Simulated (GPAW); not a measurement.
Entries from a set of simulations; values are calculated unless marked as measured.

**1T-MnI2 monolayer: simulated STM images**

The cell holds 3 atoms: 2 I and 1 Mn. Cell: a = 4.166 Å, b = 4.166 Å, c = 21.302 Å, α = 90.0°, β = 90.0°, γ = 120.0°. Vacuum lies along c.

```xyz
3
Lattice="4.1662 0.0000 0.0000 -2.0831 3.6080 0.0000 0.0000 0.0000 21.3021" Properties=species:S:1:pos:R:3
I     2.0831    1.2027    9.0000
Mn    0.0000    0.0000   10.6511
I     0.0000    2.4054   12.3021
```

* method: GPAW, PAW setups; slab in vacuum (and 1 further level or step)
* program: GPAW 26.7.0
* settings of one run: mode pw, cutoff 400 eV, PBE, k mesh (9, 9), fermi-dirac smearing, smearing width 0.05 eV, nbands 160, dipole on, probe 6.8 Å, height 4 Å, vac 9 Å, STM (-2, -1, 1.5) V, collinear spin, starting moments 0 4 0 μB
* cost: 3 runs, 31 min in all on 1 thread of Arm Neoverse V1, shared host (the runs of this entry)
* notes: The images are of Tersoff-Hamann type: an s-wave tip, no tip-sample forces, heights closer than in a microscope. One magnetic start was tried; another order may lie lower. The layer’s cell and atoms come from the relaxation; spin-orbit coupling and temperature are left out.
* work function, upper and lower face (Fermi level placed in the gap by the smearing): 4.882 and 4.889 eV
* ionisation energy from the upper face (highest filled level on the mesh): 5.47 eV
* electron affinity from the upper face (lowest empty Kohn-Sham level on the mesh): 4.27 eV
* dipole along the normal: 7.0e-4 e Å
* corrugation at -2 V: 0.355 Å
* corrugation at -1 V: 0.601 Å
* corrugation at 1.5 V: 0.347 Å

The corrugation at constant current is largest at -1 V, where the tip height varies by 0.60 Å over the cell. Negative sample bias images filled states, positive bias empty ones. The levels nearest the Fermi level on the mesh lie 1.21 eV apart, so the slab is gapped there: the smearing puts the Fermi level inside the gap, and from either face the ionisation energy is the work function plus 0.59 eV. Both are Kohn-Sham levels on the mesh, and semilocal gaps are too small, so the affinity tends to come out too large and the ionisation energy too small.

[Logs are printed without paths, hosts, clocks, repeated set-up lines and the standing remarks that a program may print on its own settings, such as how far it seeks lower states.]

[Hosts, paths, dates, database ids (printed as entryN), source tags and the programs' standing remarks are cut or masked in the printed files.]
